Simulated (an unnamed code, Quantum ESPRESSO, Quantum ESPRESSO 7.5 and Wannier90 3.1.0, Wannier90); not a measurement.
# straight Ca chain, spacing 3.63 Å: Wannier functions and conductance

How many channels does the wire offer, and does a small Wannier basis get them right? The wire: straight Ca chain, spacing 3.63 Å.

Program: Quantum ESPRESSO 7.5 and Wannier90 3.1.0. Level of theory: plane-wave DFT, LDA, GBRV ultrasoft pseudopotentials (cross-check by the unnamed code with PAW datasets). Results are calculated unless marked as measured.

## Step 1: The structure

The cell holds 1 atom: 1 Ca. Cell: a = 8.000 Å, b = 8.000 Å, c = 3.627 Å, α = 90.0°, β = 90.0°, γ = 90.0°. Vacuum lies along a and b. The structure's axis is c.

## Step 2: SCF with pw.x

The input, scf.in:

```
&control
  prefix = 'scf'
  outdir = './out'
  pseudo_dir = './pseudo'
  calculation = 'scf'
  tprnfor = .true.
/
&system
  ibrav = 0
  nat = 1
  ntyp = 1
  ecutwfc = 34
  ecutrho = 170
  occupations = 'smearing'
  smearing = 'mv'
  degauss = 0.005
/
&electrons
  conv_thr = 1e-07
  mixing_beta = 0.4
  electron_maxstep = 120
  mixing_mode = 'local-TF'
/
ATOMIC_SPECIES
  Ca  40.0780  ca_lda_v1.uspp.F.UPF
CELL_PARAMETERS angstrom
  8.00000000000000 0.00000000000000 0.00000000000000
  0.00000000000000 8.00000000000000 0.00000000000000
  0.00000000000000 0.00000000000000 3.62700000000000
ATOMIC_POSITIONS crystal
  Ca  0.000000000000 0.000000000000 0.000000000000
K_POINTS automatic
  1 1 20 0 0 0
```

Command:

```
$ OMP_NUM_THREADS=1 mpirun -n 2 pw.x -nk 1 -in scf.in > scf.out
```

The program printed:

```text
Program PWSCF v.7.5 starts
[citation notice left out]

     Parallel version (MPI & OpenMP), running on       2 processor cores
     Number of MPI processes:                 2
     Threads/MPI process:                     1

     MPI processes distributed on     1 nodes
[...]
Current dimensions of program PWSCF are:
     Max number of different atomic species (ntypx) = 10
     Max number of k-points (npk) =  40000
     Max angular momentum in pseudopotentials (lmaxx) =  4
     Message from routine setup:
     using ibrav=0 with symmetry is DISCOURAGED, use correct ibrav instead

     R & G space division:  proc/nbgrp/npool/nimage =       2
     Subspace diagonalization in iterative solution of the eigenvalue problem:
     a serial algorithm will be used

     Parallelization info
     --------------------
     sticks:   dense  smooth     PW     G-vecs:    dense   smooth      PW
     Min        1546    1234    358                29324    20962    3312
     Max        1547    1235    359                29325    20963    3313
     Sum        3093    2469    717                58649    41925    6625

     Using Slab Decomposition

     bravais-lattice index     =            0
     lattice parameter (alat)  =      15.1178  a.u.
     unit-cell volume          =    1566.4774 (a.u.)^3
     number of atoms/cell      =            1
     number of atomic types    =            1
     number of electrons       =        10.00
     number of Kohn-Sham states=            9
     kinetic-energy cutoff     =      34.0000  Ry
     charge density cutoff     =     170.0000  Ry
     scf convergence threshold =      1.0E-07
     mixing beta               =       0.4000
     number of iterations used =            8  local-TF  mixing
     Exchange-correlation= SLA  PZ   NOGX NOGC
                           (   1   1   0   0   0   0   0)

     celldm(1)=  15.117809  celldm(2)=   0.000000  celldm(3)=   0.000000
     celldm(4)=   0.000000  celldm(5)=   0.000000  celldm(6)=   0.000000

     crystal axes: (cart. coord. in units of alat)
               a(1) = (   1.000000   0.000000   0.000000 )
               a(2) = (   0.000000   1.000000   0.000000 )
               a(3) = (   0.000000   0.000000   0.453375 )

     reciprocal axes: (cart. coord. in units 2 pi/alat)
               b(1) = (  1.000000  0.000000  0.000000 )
               b(2) = (  0.000000  1.000000  0.000000 )
               b(3) = (  0.000000  0.000000  2.205680 )

     PseudoPot. # 1 for Ca read from file:
     ./pseudo/ca_lda_v1.uspp.F.UPF
     Pseudo is Ultrasoft + core correction, Zval = 10.0
     Generated by new atomic code, or converted to UPF format
     Using radial grid of  845 points,  6 beta functions with:
                l(1) =   0
                l(2) =   0
                l(3) =   1
                l(4) =   1
                l(5) =   2
                l(6) =   2
     Q(r) pseudized with  8 coefficients,  rinner =    1.500   1.500   1.500
                                                       1.500   1.500

     atomic species   valence    mass     pseudopotential
     Ca               10.00    40.07800     Ca( 1.00)

     16 Sym. Ops., with inversion, found

   Cartesian axes

     site n.     atom                  positions (alat units)
         1        Ca     tau(   1) = (   0.0000000   0.0000000   0.0000000  )

     number of k points=    11  Marzari-Vanderbilt smearing, width (Ry)=  0.0050
                       cart. coord. in units 2pi/alat
        k(    1) = (   0.0000000   0.0000000   0.0000000), wk =   0.1000000
        k(    2) = (   0.0000000   0.0000000   0.1102840), wk =   0.2000000
        k(    3) = (   0.0000000   0.0000000   0.2205680), wk =   0.2000000
        k(    4) = (   0.0000000   0.0000000   0.3308519), wk =   0.2000000
        k(    5) = (   0.0000000   0.0000000   0.4411359), wk =   0.2000000
        k(    6) = (   0.0000000   0.0000000   0.5514199), wk =   0.2000000
        k(    7) = (   0.0000000   0.0000000   0.6617039), wk =   0.2000000
        k(    8) = (   0.0000000   0.0000000   0.7719879), wk =   0.2000000
        k(    9) = (   0.0000000   0.0000000   0.8822719), wk =   0.2000000
        k(   10) = (   0.0000000   0.0000000   0.9925558), wk =   0.2000000
        k(   11) = (   0.0000000   0.0000000  -1.1028398), wk =   0.1000000

     Dense  grid:    58649 G-vectors     FFT dimensions: (  64,  64,  30)

     Smooth grid:    41925 G-vectors     FFT dimensions: (  60,  60,  25)

     Estimated max dynamical RAM per process >     106.34 MB

     Estimated total dynamical RAM >     212.68 MB

     Initial potential from superposition of free atoms

     starting charge       9.9953, renormalised to      10.0000

     negative rho (up, down):  1.292E-05 0.000E+00
     Starting wfcs are   10 randomized atomic wfcs

     total cpu time spent up to now is        0.3 secs

     per-process dynamical memory:    23.3 Mb

     Self-consistent Calculation

     iteration #  1     ecut=    34.00 Ry     beta= 0.40
     Davidson diagonalization with overlap
     ethr =  1.00E-02,  avg # of iterations =  1.4

     Threshold (ethr) on eigenvalues was too large:
     Diagonalizing with lowered threshold

     Davidson diagonalization with overlap
     ethr =  4.03E-04,  avg # of iterations =  4.6

     total cpu time spent up to now is        1.2 secs

     total energy              =     -74.78394661 Ry
     estimated scf accuracy    <       0.03660011 Ry

     iteration #  2     ecut=    34.00 Ry     beta= 0.40
[...]
total energy              =     -74.77826882 Ry
     estimated scf accuracy    <       0.01749399 Ry

     iteration #  3     ecut=    34.00 Ry     beta= 0.40
[...]
total energy              =     -74.78120558 Ry
     estimated scf accuracy    <       0.00057919 Ry

     iteration #  4     ecut=    34.00 Ry     beta= 0.40
[...]
total energy              =     -74.78125566 Ry
     estimated scf accuracy    <       0.00016128 Ry

     iteration #  5     ecut=    34.00 Ry     beta= 0.40
[...]
total energy              =     -74.78127567 Ry
     estimated scf accuracy    <       0.00001304 Ry

     iteration #  6     ecut=    34.00 Ry     beta= 0.40
[...]
total energy              =     -74.78127840 Ry
     estimated scf accuracy    <       0.00000922 Ry

     iteration #  7     ecut=    34.00 Ry     beta= 0.40
[...]
total energy              =     -74.78127947 Ry
     estimated scf accuracy    <       0.00000098 Ry

     iteration #  8     ecut=    34.00 Ry     beta= 0.40
[...]
total energy              =     -74.78127970 Ry
     estimated scf accuracy    <       0.00000036 Ry

     iteration #  9     ecut=    34.00 Ry     beta= 0.40
[...]
End of self-consistent calculation

          k = 0.0000 0.0000 0.0000 (  5249 PWs)   bands (ev):

   -44.4673 -25.7117 -25.7117 -25.4715  -3.4756  -0.8865  -0.4646  -0.2889
     0.9397

          k = 0.0000 0.0000 0.1103 (  5225 PWs)   bands (ev):

   -44.4670 -25.7113 -25.7113 -25.4751  -3.4378  -0.8607  -0.4506  -0.2958
    -0.2780

          k = 0.0000 0.0000 0.2206 (  5229 PWs)   bands (ev):

   -44.4662 -25.7103 -25.7103 -25.4857  -3.3252  -0.7846  -0.4094  -0.3299
    -0.2461

          k = 0.0000 0.0000 0.3309 (  5249 PWs)   bands (ev):

   -44.4649 -25.7086 -25.7086 -25.5022  -3.1410  -0.6631  -0.3882  -0.3441
    -0.1955

          k = 0.0000 0.0000 0.4411 (  5253 PWs)   bands (ev):

   -44.4632 -25.7066 -25.7066 -25.5228  -2.8901  -0.5061  -0.4674  -0.4670
    -0.2597

          k = 0.0000 0.0000 0.5514 (  5245 PWs)   bands (ev):

   -44.4614 -25.7043 -25.7043 -25.5456  -2.5792  -0.5590  -0.5590  -0.3310
    -0.1635

[...]
the Fermi energy is    -0.8967 ev

!    total energy              =     -74.78127977 Ry
     estimated scf accuracy    <       0.00000004 Ry
     smearing contrib. (-TS)   =      -0.00037635 Ry
     internal energy E=F+TS    =     -74.78090342 Ry

     The total energy is F=E-TS. E is the sum of the following terms:
     one-electron contribution =     -84.59224284 Ry
     hartree contribution      =      39.77654135 Ry
     xc contribution           =     -11.42353865 Ry
     ewald contribution        =     -18.54166329 Ry

     convergence has been achieved in   9 iterations

     Forces acting on atoms (cartesian axes, Ry/au):

     atom    1 type  1   force =     0.00000000    0.00000000    0.00000000

     Total force =     0.000000     Total SCF correction =     0.000000

[...]
=------------------------------------------------------------------------------=
   JOB DONE.
=------------------------------------------------------------------------------=
```

Wall time 5.5 s (2 MPI ranks of Arm Neoverse V2, shared host); peak memory 0.25 GiB.

Numbers from this step:

| Quantity | Value |
| --- | --- |
| free energy | -1017.4511 eV |
| Fermi energy | -0.8967 eV |

The program's own clock; routines nest. Time by routine:

```tsv
routine	wall time (s)	calls
PWSCF	4.99	1
electrons	4.53	1
c_bands	2.11	10
cegterg	1.99	110
fftw	1.81	5802
h_psi	1.76	399
vloc_psi	1.63	399
sum_band	1.28	10
newd	0.8	10
mix_rho	0.39	10
init_run	0.28	1
ffts	0.22	496
forces	0.11	1
wfcinit	0.1	1
```

The run needed 9 iterations to bring the estimated error under 1e-07 Ry.

## Step 3: Full uniform mesh without symmetry

Wannier90 needs the states on a whole uniform mesh, listed point by point, without symmetry.

The input, nscf.in:

```
&control
  prefix = 'nscf'
  outdir = './out'
  pseudo_dir = './pseudo'
  calculation = 'nscf'
/
&system
  ibrav = 0
  nat = 1
  ntyp = 1
  ecutwfc = 34
  ecutrho = 170
  occupations = 'smearing'
  smearing = 'mv'
  degauss = 0.005
  nosym = .true.
  noinv = .true.
  nbnd = 20
/
&electrons
  conv_thr = 1e-09
  mixing_beta = 0.4
  electron_maxstep = 120
  mixing_mode = 'local-TF'
  diago_full_acc = .true.
/
ATOMIC_SPECIES
  Ca  40.0780  ca_lda_v1.uspp.F.UPF
CELL_PARAMETERS angstrom
  8.00000000000000 0.00000000000000 0.00000000000000
  0.00000000000000 8.00000000000000 0.00000000000000
  0.00000000000000 0.00000000000000 3.62700000000000
ATOMIC_POSITIONS crystal
  Ca  0.000000000000 0.000000000000 0.000000000000
K_POINTS crystal
10
  0.0000000000 0.0000000000 0.0000000000 0.1
  0.0000000000 0.0000000000 0.1000000000 0.1
  0.0000000000 0.0000000000 0.2000000000 0.1
  0.0000000000 0.0000000000 0.3000000000 0.1
  0.0000000000 0.0000000000 0.4000000000 0.1
  0.0000000000 0.0000000000 0.5000000000 0.1
  0.0000000000 0.0000000000 0.6000000000 0.1
  0.0000000000 0.0000000000 0.7000000000 0.1
  0.0000000000 0.0000000000 0.8000000000 0.1
  0.0000000000 0.0000000000 0.9000000000 0.1
```

Command:

```
$ cp -r out/scf.save out/nscf.save
$ cp out/scf.xml out/nscf.xml
$ OMP_NUM_THREADS=1 mpirun -n 2 pw.x -nk 1 -in nscf.in > nscf.out
```

The program printed:

```text
[banner, memory and clock lines left out]
Program PWSCF v.7.5 starts
[citation notice left out]

[...]
bravais-lattice index     =            0
     lattice parameter (alat)  =      15.1178  a.u.
     unit-cell volume          =    1566.4774 (a.u.)^3
     number of atoms/cell      =            1
     number of atomic types    =            1
     number of electrons       =        10.00
     number of Kohn-Sham states=           20
     kinetic-energy cutoff     =      34.0000  Ry
     charge density cutoff     =     170.0000  Ry
     Exchange-correlation= SLA  PZ   NOGX NOGC
                           (   1   1   0   0   0   0   0)

[...]
PseudoPot. # 1 for Ca read from file:
     ./pseudo/ca_lda_v1.uspp.F.UPF
     Pseudo is Ultrasoft + core correction, Zval = 10.0
     Generated by new atomic code, or converted to UPF format
     Using radial grid of  845 points,  6 beta functions with:
                l(1) =   0
                l(2) =   0
                l(3) =   1
                l(4) =   1
                l(5) =   2
                l(6) =   2
     Q(r) pseudized with  8 coefficients,  rinner =    1.500   1.500   1.500
                                                       1.500   1.500

     atomic species   valence    mass     pseudopotential
     Ca               10.00    40.07800     Ca( 1.00)

     No symmetry found

[...]
number of k points=    10  Marzari-Vanderbilt smearing, width (Ry)=  0.0050
[...]
Dense  grid:    58649 G-vectors     FFT dimensions: (  64,  64,  30)

     Smooth grid:    41925 G-vectors     FFT dimensions: (  60,  60,  25)

     The potential is recalculated from file :
     ./out/nscf.save/charge-density

     Starting wfcs are   10 randomized atomic wfcs +   10 random wfcs

     Band Structure Calculation
     Davidson diagonalization with overlap

     ethr =  1.00E-11,  avg # of iterations = 49.0

     End of band structure calculation

          k = 0.0000 0.0000 0.0000 (  5249 PWs)   bands (ev):

   -44.4660 -25.7106 -25.7106 -25.4699  -3.4754  -0.8860  -0.4644  -0.2885
    -0.2849  -0.2849   0.9407   0.9407   1.3063   2.0869   3.4298   3.4298
     4.0177   4.1484   7.2152   7.2152

          k = 0.0000 0.0000 0.2206 (  5229 PWs)   bands (ev):

   -44.4648 -25.7092 -25.7092 -25.4842  -3.3249  -0.7840  -0.4091  -0.3298
    -0.3298  -0.2456   0.9944   0.9944   1.3894   2.1617   3.5656   3.5656
     4.0872   4.2500   7.0632   7.3727

[...]
the Fermi energy is    -0.8779 ev
     (compare with:    -0.8967 eV, computed in scf)

[...]
```

Run time: 6 s. Hardware: 2 MPI ranks; peak memory 0.12 GiB.

Numbers from this step:

| Quantity | Value |
| --- | --- |
| Fermi energy | -0.8779 eV |

The program's own clock; routines nest. Time by routine:

```tsv
routine	wall time (s)	calls
PWSCF	5.41	1
electrons	5.16	1
c_bands	5.16	1
cegterg	4.97	29
h_psi	3.66	529
vloc_psi	3.43	529
fftw	3.14	9868
cdiaghg	0.18	500
init_run	0.17	1
h_psi:calbec	0.11	529
calbec	0.11	529
s_psi	0.1	529
add_vuspsi	0.1	529
newd	0.08	1
```

[end of part 1 of 5]

[Logs are printed without paths, hosts, clocks, repeated set-up lines and the standing remarks that a program may print on its own settings, such as how far it seeks lower states.]

[Hosts, paths, dates, database ids (printed as entryN), source tags and the programs' standing remarks are cut or masked in the printed files.]

[Maps of the electrostatic potential energy from the unnamed code leave out the sawtooth potential of an applied field or a dipole correction, so their vacuum need not be flat; planar profiles and work functions include it.]
